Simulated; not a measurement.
**Quasiparticle gap of Te3As2 (quintuple layer)**

Aim: the quasiparticle gap of Te3As2 (quintuple layer), starting from HSE06.

Calculated with the unnamed code; HSE06, then G0W0 on it, plane waves, PAW.

### 1. Starting point

The cell holds 5 atoms: 3 Te and 2 As. Its edges and angles: a = 4.068 Å, b = 4.068 Å, c = 37.100 Å, α = 90.0°, β = 90.0°, γ = 120.0°. Vacuum lies along c.

The structure was relaxed with PBE. The runs that relaxed it are not among those shown. Spin-orbit coupling is left out unless a step names it. The Coulomb interaction is cut off across the vacuum.

### 2. The starting point: HSE06

The screened hybrid is the usual rung above semilocal functionals: a quarter of exact exchange, cut off beyond a few ångström.

This step: DFT, HSE06, plane waves, PAW; PAW set soft_1.

Contents of input.yaml:

```yaml
crystal:
  lattice:
    - [4.0679918065, 0.0, 0.0]
    - [-2.0339959032, 3.5229842468, 0.0]
    - [0.0, 0.0, 37.1]
  atoms:
    - { symbol: Te, position: [0.0, 0.0, 0.5] }
    - { symbol: As, position: [0.3333333333, 0.6666666667, 0.5501909022] }
    - { symbol: As, position: [0.6666666667, 0.3333333333, 0.4498090978] }
    - { symbol: Te, position: [0.6666666667, 0.3333333333, 0.5934760859] }
    - { symbol: Te, position: [0.3333333333, 0.6666666667, 0.4065239141] }
  periodic: [true, true, false]
kpoints:
  mp_grid: { grid: [3, 3, 1] }
  band_path:
    path:
      - [0.0, 0.0, 0.0]
      - [0.5, 0.0, 0.0]
      - [0.3333333333, 0.3333333333, 0.0]
      - [0.1, 0.1, 0.0]
      - [0.1, 0.0, 0.0]
    npoints: 1
hamiltonian:
  xc: hse06
  pseudopotentials: { kind: paw, paw: { folder: soft_1 } }
scf:
  occupations: { method: fixed }
  n_extra_bands: 5
  convergence: { dr2_threshold: 1.0e-10 }
output:
  eigenvalues: true
```

Launch:

```bash
dft run input.yaml --threads 4 --pin off --max-ram 17510MiB --backend cpu --events-out ev --progress --plain --runs-dir out
```

Numbers of over 12 decimals in the logs are rounded to 6 here.

The log of the run:

```text
scf.n_extra_bands = 5 over 39 filled bands (N_el = 78.0): the run solves 44 bands
Engine: dft, aarch64-unknown-linux-gnu
Pseudopotentials: kind: paw
Pseudopotential: Te, paw, valence charge 16, recommended cutoff 420 eV (normal), soft_1/Te.paw
Pseudopotential: As, paw, valence charge 15, recommended cutoff 420 eV (normal), soft_1/As.paw
Functional definition: HSE06
  parameter a = 0.25
  parameter omega = 0.11/bohr
  exchange = pbe_x - a*pbe_x_sr(omega) + a*exact_x_sr(omega)
  correlation = pbe_c
davidson cushion auto → on  (no smearing: the cushion is to keep the highest requested band from converging to the state above it; pin scf.eigensolver.cushion to override)
Crystal: 5 atoms, lattice volume = 531.698 Å³
Basis set: ecut = 420 eV, 10407 PW (Γ)
Bands: 44, of which v1, the nominal top of the filled ones, is band 39 counted from 1 (38 counted from 0)
Symmetry: 12 space group operations
Space group: P-3m1 (ITA 164), of the structure as read, at distance tolerance 8.1e-5 Å
k-points: 3 of 9
Non-local potential: Te, projectors of the file, l = 0: 2, l = 1: 2, l = 2: 2, l = 3: 1
Non-local potential: As, projectors of the file, l = 0: 2, l = 1: 2, l = 2: 3, l = 3: 1
PAW form: soft (Blöchl's): semilocal exchange-correlation on the pseudo side does not see the compensation charge
PAW frozen core: Te, regenerated for the run's functional, and the local potential with it (the file was generated under x = pbe(κ = 0.804, μ = 0.219515), c = pbe(β = 0.066725))
PAW frozen core: As, regenerated for the run's functional, and the local potential with it (the file was generated under x = pbe(κ = 0.804, μ = 0.219515), c = pbe(β = 0.066725))
PAW one-centre angular grid: Te, 590 points (default); XC on 64 Gauss nodes
PAW one-centre angular grid: As, 590 points (default); XC on 64 Gauss nodes
Initial density: superposition of atomic densities (neutral atoms: chi_scale 0, normalization atom)
Initial wavefunctions: pseudopotential atomic-orbital guess
Functional: x = pbe(κ = 0.804, μ = 0.219515), c = pbe(β = 0.066725), warm-up for x = pbe(κ = 0.804, μ = 0.219515) + 0.25 (exact − pbe) at short range (hse, ω = 0.207870 Å⁻¹), c = pbe(β = 0.066725); HSE06 as pw.x's `hse` composes it (authors' and Libxc's form: `xc: wpbeh`)
iter 1 solved again at ethr=4.60e-4 eV; its pass at ethr=1.00e-1 eV (dr2=3.59e-1 eV) is discarded
SCF iter   1: F=—  HF=-30652.566227 eV  |F-HF|=—  |Δ(HF+E_count)|=         —  Δρ=7.70e-3  dr2=4.00e-1  ethr=4.60e-4  ⟨swp⟩=7.0  Hψ=794  notcnv=0
preconditioner: auto → none  [insulator: Δε(μ)=1.244 eV  Ē_g=7.677 eV  n_scr=88 (ndim 8)  ℏωp=8.5 eV  f_vac=0.707]
SCF iter   2: F=—  HF=-30652.746502 eV  |F-HF|=—  |Δ(HF+E_count)|=   1.80e-1  Δρ=6.24e-3  dr2=2.21e0  ethr=4.60e-4  ⟨swp⟩=4.0  Hψ=350  notcnv=0  recentre
SCF iter   3: F=—  HF=-30652.579409 eV  |F-HF|=—  |Δ(HF+E_count)|=   1.67e-1  Δρ=5.56e-3  dr2=5.24e-1  ethr=4.60e-4  ⟨swp⟩=4.3  Hψ=336  notcnv=0
SCF iter   4: F=—  HF=-30652.540180 eV  |F-HF|=—  |Δ(HF+E_count)|=   3.92e-2  Δρ=3.67e-3  dr2=4.96e-2  ethr=4.60e-4  ⟨swp⟩=3.0  Hψ=300  notcnv=0
iter 5 solved again at ethr=2.93e-6 eV; its pass at ethr=6.36e-5 eV (dr2=2.29e-3 eV) is discarded
SCF iter   5: F=—  HF=-30652.544125 eV  |F-HF|=—  |Δ(HF+E_count)|=   3.94e-3  Δρ=8.29e-4  dr2=2.31e-3  ethr=2.93e-6  ⟨swp⟩=3.3  Hψ=648  notcnv=0
SCF iter   6: F=—  HF=-30652.544704 eV  |F-HF|=—  |Δ(HF+E_count)|=   5.79e-4  Δρ=2.33e-4  dr2=2.09e-4  ethr=2.93e-6  ⟨swp⟩=3.0  Hψ=308  notcnv=0
SCF iter   7: F=-30652.544722 eV  HF=-30652.544726 eV  |F-HF|=4.48e-6  |Δ(HF+E_count)|=   2.26e-5  Δρ=8.22e-5  dr2=2.24e-5  ethr=2.68e-7  ⟨swp⟩=4.0  Hψ=386  notcnv=0
SCF 1 stopped early in 7 iterations: F = -30652.544722 eV  dr2 = 2.24e-5
  greatest PAW one-centre occupation: 0.999 electrons in one spin orbital (limit 2), on the As atom at site 2 (counted from 0), in its partial waves of l = 2
Initial density: handed on by an earlier stage of this run
Initial wavefunctions: those handed on with the density
Functional: x = pbe(κ = 0.804, μ = 0.219515) + 0.25 (exact − pbe) at short range (hse, ω = 0.207870 Å⁻¹), c = pbe(β = 0.066725); HSE06 as pw.x's `hse` composes it (authors' and Libxc's form: `xc: wpbeh`)
Exchange kernel: α = 0.2500, screened, ω = 0.2079 Å⁻¹, Wigner–Seitz truncation, v(0) = 992.8880 eV·Å³, q-mesh 3×3×1, nearest image of the exchange supercell L = 12.20 Å, pair-density grid 20×20×160, without the augmentation charges, whose exchange is taken in its separable form by FFT convolution over the k-point mesh (sized by the pseudopotential files, 24×24×250 at the most), smooth part of the exact exchange by density-matrix convolution
Frozen-core exchange: fock
SCF iter   1: F=—  HF=-30667.677849 eV  |F-HF|=—  |Δ(HF+E_count)|=         —  Δρ=2.64e-3  dr2=4.46e-2  ethr=2.87e-7  ⟨swp⟩=10.0  Hψ=719  notcnv=0
preconditioner: auto → none  [insulator: Δε(μ)=1.760 eV  Ē_g=8.723 eV  n_scr=88 (ndim 8)  ℏωp=8.5 eV  f_vac=0.710]
[...]
SCF 2 stopped early in 6 iterations: F = -30667.669476 eV  dr2 = 6.32e-6
hybrid outer 1: dexx = +1.714e-2 eV, tail = 1.46e-4 eV
Exchange kernel: α = 0.2500, screened, ω = 0.2079 Å⁻¹, Wigner–Seitz truncation, v(0) = 992.8880 eV·Å³, q-mesh 3×3×1, nearest image of the exchange supercell L = 12.20 Å, pair-density grid 20×20×160, without the augmentation charges, whose exchange is taken in its separable form by FFT convolution over the k-point mesh (sized by the pseudopotential files, 24×24×250 at the most), smooth part of the exact exchange by density-matrix convolution
Frozen-core exchange: fock
SCF iter   1: F=—  HF=-30667.669307 eV  |F-HF|=—  |Δ(HF+E_count)|=         —  Δρ=1.86e-5  dr2=9.62e-6  ethr=9.37e-7  ⟨swp⟩=2.7  Hψ=293  notcnv=0
preconditioner: auto → none  [insulator: Δε(μ)=1.732 eV  Ē_g=8.721 eV  n_scr=88 (ndim 8)  ℏωp=8.5 eV  f_vac=0.710]
iter 2 solved again at ethr=5.93e-10 eV; its pass at ethr=8.71e-9 eV (dr2=4.63e-7 eV) is discarded
SCF iter   2: F=—  HF=-30667.669310 eV  |F-HF|=—  |Δ(HF+E_count)|=   3.79e-6  Δρ=1.06e-5  dr2=6.91e-7  ethr=5.93e-10  ⟨swp⟩=2.7  Hψ=741  notcnv=0
SCF iter   3: F=—  HF=-30667.669311 eV  |F-HF|=—  |Δ(HF+E_count)|=   9.57e-7  Δρ=3.55e-6  dr2=1.82e-7  ethr=5.93e-10  ⟨swp⟩=4.7  Hψ=425  notcnv=0
SCF iter   4: F=—  HF=-30667.669311 eV  |F-HF|=—  |Δ(HF+E_count)|=   4.39e-8  Δρ=8.78e-7  dr2=1.96e-8  ethr=1.58e-10  ⟨swp⟩=3.0  Hψ=322  notcnv=0
SCF iter   5: F=—  HF=-30667.669311 eV  |F-HF|=—  |Δ(HF+E_count)|=   3.76e-8  Δρ=5.04e-7  dr2=2.35e-9  ethr=1.83e-11  ⟨swp⟩=5.0  Hψ=372  notcnv=0
SCF iter   6: F=—  HF=-30667.669311 eV  |F-HF|=—  |Δ(HF+E_count)|=   1.48e-9  Δρ=2.67e-7  dr2=1.34e-9  ethr=2.23e-12  ⟨swp⟩=4.0  Hψ=400  notcnv=0
SCF iter   7: F=—  HF=-30667.669311 eV  |F-HF|=—  |Δ(HF+E_count)|=  3.60e-10  Δρ=1.16e-7  dr2=6.28e-10  ethr=1.16e-12 (applied; sched 1.00e-12)  ⟨swp⟩=3.0  Hψ=345  notcnv=0
SCF iter   8: F=—  HF=-30667.669311 eV  |F-HF|=—  |Δ(HF+E_count)|=   3.22e-9  Δρ=1.63e-7  dr2=9.62e-10  ethr=1.34e-12 (applied; sched 1.00e-12)  ⟨swp⟩=5.3  Hψ=389  notcnv=0
SCF iter   9: F=-30667.669311 eV  HF=-30667.669311 eV  |F-HF|=1.24e-10  |Δ(HF+E_count)|=  1.35e-10  Δρ=5.42e-8  dr2=9.39e-11  ethr=1.16e-12 (applied; sched 1.00e-12)  ⟨swp⟩=3.0  Hψ=342  notcnv=0
SCF 3 converged in 9 iterations: F = -30667.669311 eV  dr2 = 9.39e-11
hybrid outer 2: dexx = +1.697e-6 eV, tail = 6.38e-8 eV, Δε = 4.13e-3 eV (about 1.55e-4 eV left of the loop's levels)
the search or the solves at the SCF's close seem to have found levels that the self-consistency loop had missed (the run counts 1). By its estimate they hold under 1e-12 electrons; where the run keeps them, the occupations were computed again with them
NSCF: frozen V_eff on 5 k-points
hybrid SCF converged: 2 outer / 15 inner (+7 warm-up), last move |dexx| = 1.70e-6 eV, tail = 6.38e-8 eV
Stability not checked: this state was not tested for a lower state beside it, because the functional holds exact exchange (a hybrid, or Hartree-Fock), whose exchange loop this test does not read (fock_operator; see scf.lower_state_search)
Free energy (F): -30667.669312 eV
Frozen-core exchange: fock
Harris-Foulkes:  -30667.669312 eV  (|F-HF|=1.24e-10)
Internal energy: -30667.669312 eV  (E = F + TS)
E sigma→0 (E₀):  -30667.669312 eV
Fermi energy:    -5.701230 eV
--- Per-component energies (eV) ---
  E_band       = -2544.203549
  E_kinetic    = 700.416092
  E_local      = -252276.363496  (includes V_loc(G=0)·N_el)
  E_nonlocal   = -597.596175
  E_hartree    = 125837.289472
  E_xc         = -407.739951
  E_vxc        = -361.559809  (∫ρ·V_xc dr)
  E_exx        = -256.489572  (= α·E_x^exact, valence–valence)
  E_paw        = -17891.844914  (= ΣΔE_a)
  E_vpaw       = -1170.701595  (= ΣTr[D̂ρ^β])
  E_aug_tail   = 0.000257  (compensation charges beyond the density's cutoff)
  E_ewald      = 114226.721545
  E_core_change = -2.062569  (= ΣΔE_core)
  E_smearing   = -0.000000  (= −TS)
  E_closure    = -0.000000  (closes the sum)
  Σ components = -30667.669312   (vs F -30667.669312, Δ=-2.18e-11)
--- Band table (eV) ---
  k-point 0: bands = [... 35 lower, -6.5373, -5.9004, -5.7012, -5.7012, -3.9690, -3.8239, -3.8239, -2.4417, ... 1 higher]
  k-point 1: bands = [... 35 lower, -7.6491, -6.6301, -5.9164, -5.8427, -3.5476, -3.0662, -2.8713, -1.4365, ... 1 higher]
  k-point 2: bands = [... 35 lower, -8.5665, -6.8715, -5.8652, -5.8652, -3.2574, -2.6078, -2.6078, -1.1185, ... 1 higher]
  the weakly bound empty levels are not read free of the cell's end (exact_exchange)
```

Run time: 87 s. Hardware: 4 threads of Arm Neoverse V2, shared host; peak memory 4 GiB; 5.2 min of CPU time.

This step gave:

```
gap                             : 0.9983 eV
valence top at                  : k = (0.100, 0.100, 0.000)
conduction bottom at            : k = (0.100, 0.000, 0.000)
least direct gap                : 1.072 eV
cell height                     : 37.1 Å
thickness between outer atoms   : 6.936 Å
ionisation potential (top face) : 5.181 eV
electron affinity (top face)    : 4.183 eV
exact-exchange fraction         : 0.25
```

The gap is indirect, with the least direct gap 0.07 eV higher.

(Part 1 of 2 ends here.)

[Paths, hosts, dates, memory and timing lines, banners, echoed tables and standing remarks are left out of the program output.]

[Logs are printed without paths, hosts, clocks, repeated set-up lines and the standing remarks that a program may print on its own settings, such as how far it seeks lower states.]

[Runs of the session that timed out or met a known fault of the program may be left out.]

[Cells called generated may have been cut or substituted from an entry of the Crystallography Open Database or the Materials Project.]

[Hosts, paths, dates, database ids (printed as entryN), source tags and the programs' standing remarks are cut or masked in the printed files.]
